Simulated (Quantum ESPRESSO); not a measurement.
# Carriers in GaP, part 3 of 6

How do electrons and holes move in GaP? Find the band edges, their curvature and the transport coefficients against doping.

Quantum ESPRESSO 7.5; DFT PBEsol, scalar-relativistic, plane waves, GBRV ultrasoft pseudopotentials.

So far, gap on the ground-state mesh (eV): step 2 (a first look on a coarse mesh) 1.51; step 3 (relaxing the structure) 1.49. The relaxed cell has a = 5.430 Å (conventional setting).

## (4) Ground state

The self-consistent density of the unstrained cell, on which its band runs build.

scf.in

```
&CONTROL
  calculation = 'scf'
  prefix      = 'x'
  outdir      = './tmp'
  pseudo_dir  = './pseudo'
  tprnfor     = .true.
  tstress     = .true.
/
&SYSTEM
  ibrav       = 0
  nat         = 2
  ntyp        = 2
  ecutwfc     = 45.0
  ecutrho     = 270.0
  occupations = 'fixed'
  nbnd        = 14
/
&ELECTRONS
  conv_thr         = 1.0d-12
  mixing_beta      = 0.7
  electron_maxstep = 100
/
ATOMIC_SPECIES
 Ga     69.7230  Ga.upf
 P      30.9738  P.upf
CELL_PARAMETERS angstrom
     0.000000000    2.714873255    2.714873255
     2.714873255    0.000000000    2.714873255
     2.714873255    2.714873255    0.000000000
ATOMIC_POSITIONS crystal
 Ga     0.000000000   0.000000000   0.000000000
 P      0.250000000   0.250000000   0.250000000
K_POINTS automatic
 8 8 8 0 0 0
```

Started as:

```console
$ OMP_NUM_THREADS=1 mpirun -n 4 pw.x -nk 4 -in scf.in > scf.out
```

Output:

```text
[banner, memory and clock lines left out]
Program PWSCF v.7.5

     Message from routine setup:
     using ibrav=0 with symmetry is DISCOURAGED, use correct ibrav instead

     G-vector sticks info

     bravais-lattice index     =            0
     lattice parameter (alat)  =       7.2554  a.u.
     unit-cell volume          =     270.0693 (a.u.)^3
     number of atoms/cell      =            2
     number of atomic types    =            2
     number of electrons       =        24.00
     number of Kohn-Sham states=           14
     kinetic-energy cutoff     =      45.0000  Ry
     charge density cutoff     =     270.0000  Ry
     scf convergence threshold =      1.0E-12
     mixing beta               =       0.7000
     number of iterations used =            8  plain     mixing
     Exchange-correlation= SLA  PW   PSX  PSC
                           (   1   4  10   8   0   0   0)

     celldm(1)=   7.255434  celldm(2)=   0.000000  celldm(3)=   0.000000
     celldm(4)=   0.000000  celldm(5)=   0.000000  celldm(6)=   0.000000

     crystal axes: (cart. coord. in units of alat)
               a(1) = (   0.000000   0.707107   0.707107 )
               a(2) = (   0.707107   0.000000   0.707107 )
               a(3) = (   0.707107   0.707107   0.000000 )

     reciprocal axes: (cart. coord. in units 2 pi/alat)
               b(1) = ( -0.707107  0.707107  0.707107 )
               b(2) = (  0.707107 -0.707107  0.707107 )
               b(3) = (  0.707107  0.707107 -0.707107 )

     PseudoPot. # 1 for Ga read from file:
     ./pseudo/Ga.upf
     Pseudo is Ultrasoft + core correction, Zval = 19.0
     Using radial grid of  871 points,  6 beta functions with:
                l(1) =   0
                l(2) =   0
                l(3) =   1
                l(4) =   1
                l(5) =   2
                l(6) =   2
     Q(r) pseudized with  8 coefficients,  rinner =    1.250   1.250   1.250
                                                       1.250   1.250

     PseudoPot. # 2 for P  read from file:
     ./pseudo/P.upf
     Pseudo is Ultrasoft + core correction, Zval =  5.0
     Using radial grid of  903 points,  6 beta functions with:
                l(1) =   0
                l(2) =   0
                l(3) =   1
                l(4) =   1
                l(5) =   2
                l(6) =   2
     Q(r) pseudized with  8 coefficients,  rinner =    1.300   1.300   1.300
                                                       1.300   1.300

     atomic species   valence    mass     pseudopotential
     Ga               19.00    69.72300     Ga( 1.00)
     P                 5.00    30.97380     P ( 1.00)

     24 Sym. Ops. (no inversion) found

   Cartesian axes

     site n.     atom                  positions (alat units)
         1        Ga     tau(   1) = (   0.0000000   0.0000000   0.0000000  )
         2        P      tau(   2) = (   0.3535534   0.3535534   0.3535534  )

     number of k points=    29
                       cart. coord. in units 2pi/alat
        k(    1) = (   0.0000000   0.0000000   0.0000000), wk =   0.0039062
        k(    2) = (   0.0883883   0.0883883  -0.0883883), wk =   0.0312500
        k(    3) = (   0.1767767   0.1767767  -0.1767767), wk =   0.0312500
        k(    4) = (   0.2651650   0.2651650  -0.2651650), wk =   0.0312500
        k(    5) = (  -0.3535534  -0.3535534   0.3535534), wk =   0.0156250
        k(    6) = (   0.1767767   0.0000000   0.0000000), wk =   0.0234375
        k(    7) = (   0.2651650   0.0883883  -0.0883883), wk =   0.0937500
        k(    8) = (   0.3535534   0.1767767  -0.1767767), wk =   0.0937500
        k(    9) = (  -0.2651650  -0.4419417   0.4419417), wk =   0.0937500
        k(   10) = (  -0.1767767  -0.3535534   0.3535534), wk =   0.0937500
        k(   11) = (  -0.0883883  -0.2651650   0.2651650), wk =   0.0937500
        k(   12) = (   0.0000000  -0.1767767   0.1767767), wk =   0.0468750
        k(   13) = (   0.3535534   0.0000000   0.0000000), wk =   0.0234375
        k(   14) = (   0.4419417   0.0883883  -0.0883883), wk =   0.0937500
        k(   15) = (  -0.1767767  -0.5303301   0.5303301), wk =   0.0937500
        k(   16) = (  -0.0883883  -0.4419417   0.4419417), wk =   0.0937500
[...]
k(   22) = (   0.3535534   0.1767767   0.0000000), wk =   0.0937500
        k(   23) = (  -0.2651650  -0.4419417   0.6187184), wk =   0.1875000
        k(   24) = (  -0.1767767  -0.3535534   0.5303301), wk =   0.0937500
        k(   25) = (  -0.1767767  -0.5303301   0.7071068), wk =   0.0937500
        k(   26) = (  -0.0883883  -0.4419417   0.6187184), wk =   0.1875000
        k(   27) = (   0.0000000  -0.3535534   0.5303301), wk =   0.0937500
        k(   28) = (  -0.7071068   0.1767767  -0.0000000), wk =   0.0468750
        k(   29) = (  -0.7071068   0.3535534   0.0000000), wk =   0.0234375

     Dense  grid:    20179 G-vectors     FFT dimensions: (  40,  40,  40)

     Smooth grid:    11017 G-vectors     FFT dimensions: (  32,  32,  32)

     Initial potential from superposition of free atoms

     starting charge      22.9998, renormalised to      24.0000
     Starting wfcs are   16 randomized atomic wfcs

     per-process dynamical memory:    33.4 Mb

     Self-consistent Calculation

     iteration #  1     ecut=    45.00 Ry     beta= 0.70
     Davidson diagonalization with overlap
     ethr =  1.00E-02,  avg # of iterations =  3.1

     total energy              =    -425.71496284 Ry
     estimated scf accuracy    <       7.23546950 Ry

     iteration #  2     ecut=    45.00 Ry     beta= 0.70
     Davidson diagonalization with overlap
     ethr =  1.00E-02,  avg # of iterations =  3.1

     total energy              =    -429.77709935 Ry
     estimated scf accuracy    <       7.28322624 Ry

     iteration #  3     ecut=    45.00 Ry     beta= 0.70
     Davidson diagonalization with overlap
     ethr =  1.00E-02,  avg # of iterations =  2.3

     total energy              =    -430.54791355 Ry
     estimated scf accuracy    <       0.51352212 Ry

     iteration #  4     ecut=    45.00 Ry     beta= 0.70
     Davidson diagonalization with overlap
     ethr =  2.14E-03,  avg # of iterations =  1.4

     total energy              =    -430.50458828 Ry
     estimated scf accuracy    <       0.14285795 Ry

     iteration #  5     ecut=    45.00 Ry     beta= 0.70
     Davidson diagonalization with overlap
     ethr =  5.95E-04,  avg # of iterations =  2.0

     total energy              =    -430.52928567 Ry
     estimated scf accuracy    <       0.00346832 Ry

     iteration #  6     ecut=    45.00 Ry     beta= 0.70
     Davidson diagonalization with overlap
[...]
estimated scf accuracy    <       0.00000001 Ry

     iteration # 13     ecut=    45.00 Ry     beta= 0.70
     Davidson diagonalization with overlap
     ethr =  4.49E-11,  avg # of iterations =  1.9

     total energy              =    -430.53102261 Ry
     estimated scf accuracy    <          7.7E-09 Ry

     iteration # 14     ecut=    45.00 Ry     beta= 0.70
     Davidson diagonalization with overlap
     ethr =  3.23E-11,  avg # of iterations =  2.0

     total energy              =    -430.53102261 Ry
     estimated scf accuracy    <          3.9E-10 Ry

     iteration # 15     ecut=    45.00 Ry     beta= 0.70
     Davidson diagonalization with overlap
     ethr =  1.61E-12,  avg # of iterations =  4.6

     total energy              =    -430.53102261 Ry
     estimated scf accuracy    <          2.8E-10 Ry

     iteration # 16     ecut=    45.00 Ry     beta= 0.70
     Davidson diagonalization with overlap
     ethr =  1.16E-12,  avg # of iterations =  1.3

     total energy              =    -430.53102261 Ry
     estimated scf accuracy    <          7.8E-11 Ry

     iteration # 17     ecut=    45.00 Ry     beta= 0.70
     Davidson diagonalization with overlap
     ethr =  3.27E-13,  avg # of iterations =  1.9

     total energy              =    -430.53102261 Ry
     estimated scf accuracy    <          2.5E-11 Ry

     iteration # 18     ecut=    45.00 Ry     beta= 0.70
     Davidson diagonalization with overlap
     ethr =  1.03E-13,  avg # of iterations =  3.2

     total energy              =    -430.53102261 Ry
     estimated scf accuracy    <          2.4E-12 Ry

     iteration # 19     ecut=    45.00 Ry     beta= 0.70
     Davidson diagonalization with overlap
     ethr =  1.00E-13,  avg # of iterations =  1.4

     End of self-consistent calculation

          k = 0.0000 0.0000 0.0000 (  1411 PWs)   bands (ev):

   -86.0833 -86.0833 -86.0833  -6.7303  -6.7303  -6.7303  -6.6251  -6.6251
    -4.8225   7.7888   7.7888   7.7888   9.6233  11.6085

          k = 0.0884 0.0884-0.0884 (  1387 PWs)   bands (ev):

   -86.0830 -86.0830 -86.0829  -6.7455  -6.7254  -6.7254  -6.6251  -6.6251
    -4.6150   6.1347   7.5514   7.5514  10.2277  11.9663

          k = 0.1768 0.1768-0.1768 (  1375 PWs)   bands (ev):

   -86.0829 -86.0829 -86.0825  -6.7782  -6.7147  -6.7147  -6.6238  -6.6238
    -4.0270   3.8516   7.1078   7.1078   9.8996  12.4746

          k = 0.2652 0.2652-0.2652 (  1377 PWs)   bands (ev):

   -86.0828 -86.0828 -86.0827  -6.8073  -6.7067  -6.7067  -6.6198  -6.6198
    -3.2026   1.9214   6.7665   6.7665   9.5360  12.5059

          k =-0.3536-0.3536 0.3536 (  1380 PWs)   bands (ev):

   -86.0829 -86.0829 -86.0826  -6.8186  -6.7042  -6.7042  -6.6173  -6.6173
    -2.6908   1.0301   6.6440   6.6440   9.4055  12.4282

          k = 0.1768 0.0000 0.0000 (  1387 PWs)   bands (ev):

   -86.0830 -86.0830 -86.0829  -6.7548  -6.7207  -6.7207  -6.6295  -6.6217
    -4.5463   6.2283   7.1186   7.1186  10.7417  11.2284

          k = 0.2652 0.0884-0.0884 (  1370 PWs)   bands (ev):

   -86.0828 -86.0828 -86.0825  -6.7804  -6.7117  -6.7095  -6.6329  -6.6185
    -4.0844   4.4686   6.6202   6.6526  10.6748  11.6580

          k = 0.3536 0.1768-0.1768 (  1382 PWs)   bands (ev):

   -86.0829 -86.0829 -86.0828  -6.8058  -6.7047  -6.7002  -6.6311  -6.6156
    -3.3210   2.5239   6.0647   6.3261  10.4697  12.1466

          k =-0.2652-0.4419 0.4419 (  1383 PWs)   bands (ev):

   -86.0829 -86.0828 -86.0828  -6.8196  -6.7017  -6.6971  -6.6247  -6.6160
    -2.6118   1.2345   5.6224   6.3219  10.3254  12.1771

          k =-0.1768-0.3536 0.3536 (  1378 PWs)   bands (ev):

   -86.0828 -86.0828 -86.0828  -6.8154  -6.7022  -6.6997  -6.6217  -6.6202
    -2.7971   1.5429   5.4631   6.5987  10.4033  12.3628

          k =-0.0884-0.2652 0.2652 (  1374 PWs)   bands (ev):

   -86.0828 -86.0828 -86.0827  -6.7947  -6.7082  -6.7064  -6.6276  -6.6203
    -3.6001   3.1394   5.6644   7.0686  10.6773  12.6230

          k = 0.0000-0.1768 0.1768 (  1375 PWs)   bands (ev):

   -86.0830 -86.0828 -86.0826  -6.7665  -6.7196  -6.7153  -6.6282  -6.6222
    -4.2802   4.9836   6.3925   7.5133  10.8088  12.0136

          k = 0.3536 0.0000 0.0000 (  1355 PWs)   bands (ev):

   -86.0826 -86.0826 -86.0824  -6.8025  -6.6966  -6.6966  -6.6426  -6.6136
    -3.7606   4.0843   6.0588   6.0588   9.8563  11.4344

          k = 0.4419 0.0884-0.0884 (  1375 PWs)   bands (ev):

   -86.0828 -86.0828 -86.0827  -6.8219  -6.6882  -6.6852  -6.6465  -6.6102
    -3.1108   2.7770   5.3141   5.7195   9.9976  11.3540

          k =-0.1768-0.5303 0.5303 (  1374 PWs)   bands (ev):

   -86.0828 -86.0827 -86.0827  -6.8297  -6.6894  -6.6809  -6.6412  -6.6118
    -2.3650   1.5692   4.4628   5.7045  10.1381  12.6685

          k =-0.0884-0.4419 0.4419 (  1371 PWs)   bands (ev):

   -86.0828 -86.0827 -86.0826  -6.8253  -6.6945  -6.6840  -6.6316  -6.6194
    -2.2287   1.3937   4.0132   6.0142  10.4181  13.4035

          k = 0.0000-0.3536 0.3536 (  1368 PWs)   bands (ev):

[...]
k = 0.5303-0.0000 0.0000 (  1363 PWs)   bands (ev):

[...]
k =-0.0884-0.6187 0.6187 (  1368 PWs)   bands (ev):

[...]
k = 0.0000-0.5303 0.5303 (  1360 PWs)   bands (ev):

[...]
k =-0.7071 0.0000 0.0000 (  1362 PWs)   bands (ev):

[...]
k = 0.3536 0.1768 0.0000 (  1371 PWs)   bands (ev):

   -86.0829 -86.0828 -86.0825  -6.8025  -6.7022  -6.6979  -6.6369  -6.6155
[...]
k =-0.2652-0.4419 0.6187 (  1379 PWs)   bands (ev):

   -86.0829 -86.0828 -86.0827  -6.8187  -6.6983  -6.6882  -6.6347  -6.6157
[...]
k =-0.1768-0.3536 0.5303 (  1382 PWs)   bands (ev):

   -86.0830 -86.0828 -86.0827  -6.8247  -6.6978  -6.6849  -6.6308  -6.6175
[...]
k =-0.1768-0.5303 0.7071 (  1377 PWs)   bands (ev):

   -86.0829 -86.0827 -86.0827  -6.8341  -6.6837  -6.6745  -6.6485  -6.6094
    -2.4484   1.8945   4.6374   5.2260  10.5169  11.1676

          k =-0.0884-0.4419 0.6187 (  1380 PWs)   bands (ev):

   -86.0829 -86.0828 -86.0827  -6.8346  -6.6883  -6.6710  -6.6428  -6.6139
    -1.8969   1.2709   3.9641   5.0350  10.9216  12.6133

          k = 0.0000-0.3536 0.5303 (  1375 PWs)   bands (ev):

   -86.0829 -86.0827 -86.0826  -6.8281  -6.6941  -6.6757  -6.6366  -6.6182
    -2.0889   1.4801   3.8066   5.4019  11.3355  13.2204

          k =-0.7071 0.1768-0.0000 (  1370 PWs)   bands (ev):

   -86.0827 -86.0827 -86.0826  -6.8459  -6.6746  -6.6666  -6.6518  -6.6077
    -1.7143   1.0284   4.5367   4.6066  10.4274  10.6451

          k =-0.7071 0.3536 0.0000 (  1384 PWs)   bands (ev):

   -86.0830 -86.0828 -86.0828  -6.8349  -6.6898  -6.6673  -6.6416  -6.6160
    -1.6632   1.1435   4.1094   4.2594  12.3886  12.6612

     highest occupied, lowest unoccupied level (ev):     7.7888    9.2826

!    total energy              =    -430.53102261 Ry
     estimated scf accuracy    <          6.0E-13 Ry

     The total energy is the sum of the following terms:
     one-electron contribution =    -395.23904461 Ry
     hartree contribution      =     205.94948185 Ry
     xc contribution           =     -53.91327974 Ry
     ewald contribution        =    -187.32818011 Ry

     convergence has been achieved in  19 iterations

     Forces acting on atoms (cartesian axes, Ry/au):

     atom    1 type  1   force =     0.00000000   -0.00000000   -0.00000000
     atom    2 type  2   force =    -0.00000000    0.00000000    0.00000000

     Total force =     0.000000     Total SCF correction =     0.000000

     Computing stress (Cartesian axis) and pressure

          total   stress  (Ry/bohr**3)                   (kbar)     P=       -0.21
  -0.00000141  -0.00000000   0.00000000           -0.21       -0.00        0.00
   0.00000000  -0.00000141   0.00000000            0.00       -0.21        0.00
   0.00000000   0.00000000  -0.00000141            0.00        0.00       -0.21

     XML data file, charge density, pseudopotentials, collected wavefunctions
```

Run time: 6.6 s. Hardware: 4 MPI ranks of Arm Neoverse V1, shared host; peak memory 0.08 GiB.

This step gave:

```yaml
pressure: -0.021 GPa
```

At this level the gap is 1.49 eV on the k-mesh of the self-consistent run, which can miss the band edges.

(Part 3 of 6 ends here.)

[Launcher and loader lines and one remark on files are left out of these logs.]

[Logs are printed without paths, hosts, clocks, repeated set-up lines and the standing remarks that a program may print on its own settings, such as how far it seeks lower states.]

[Hosts, paths, dates, database ids (printed as entryN), source tags and the programs' standing remarks are cut or masked in the printed files.]
